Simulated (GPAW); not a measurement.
## Al(100): dipole along the normal against field, fitted and tested on a withheld row

System: Al(100), 4 Al in the cell. Cell as run: a = 2.864, b = 2.864, c = 20.075 Å, angles 90.0, 90.0, 90.0°, 4 atoms. From the study “A 4-layer slab of Al(100) in an electric field”.

Method: GPAW, PAW setups; slab in vacuum; induced dipole against applied field (GPAW 26.7.0). Settings shared by all rows: cutoff 400 eV. The in-plane lattice was kept as typed, which isn't the functional's own and leaves some strain; spin-orbit coupling and temperature are left out.

The table, with one value held back:

```csv
field (V/Å),dipole along the normal (e·Å)
-0.2,-0.0850
-0.1,-0.0419
-0.05,-0.0203
0,0.0012
0.05,0.0228
0.1,0.0444
0.2,?
0.3,0.1306
```

Q: Choose a law, fit it, and give the withheld dipole along the normal (field = 0.2 V/Å).

**Law.** In a weak field the induced dipole is proportional to the field, so the points should lie on a straight line whose intercept is the permanent dipole. In symbols, p = c0 + c1 F, with dipole along the normal in e·Å.

**Fit.** Least squares on 7 rows: the means are 0.0142857 for F and 0.0074 for the value; the sums about the means are Sxx = 0.153571 and Sxy = 0.066225. So c1 = Sxy/Sxx = 0.431233 and c0 = 0.0074 − c1 × 0.0142857 = 0.0012395.

```csv
field (V/Å),computed,fit,computed − fit
-0.2,-0.0850,-0.08501,0.00001
-0.1,-0.0419,-0.04188,-0.00002
-0.05,-0.0203,-0.02032,0.00002
0,0.0012,0.00124,-0.00004
0.05,0.0228,0.02280,0.00000
0.1,0.0444,0.04436,0.00004
0.3,0.1306,0.13061,-0.00001
```

The slope, 0.431 e Å²/V, is the response of the cell; times 14.40 eV Å it is a polarisability volume α of 6.21 Å³. Over the cell's area of 8.201 Å², 4πα/A = 9.51 Å, which in a slab model is d (1 − 1/ε).

**Prediction.** At field = 0.2 V/Å the law predicts 0.08749 e·Å. The computed value is 0.0875 e·Å, within one unit of its last digit of the prediction. The row lies between fitted rows, so this is an interpolation. The miss is of the size of the rounding of the printed values.

Measured cost of this study's runs, whether or not they are used above (GPAW, whole script, PBE, Al, 4 atoms, k-mesh 11×11, cutoff 400 eV): 8 runs, 11 to 50 s each, on 1 thread of Arm Neoverse V2, shared host.

[Logs are printed without paths, hosts, clocks, repeated set-up lines and the standing remarks that a program may print on its own settings, such as how far it seeks lower states.]

[Hosts, paths, dates, database ids (printed as entryN), source tags and the programs' standing remarks are cut or masked in the printed files.]
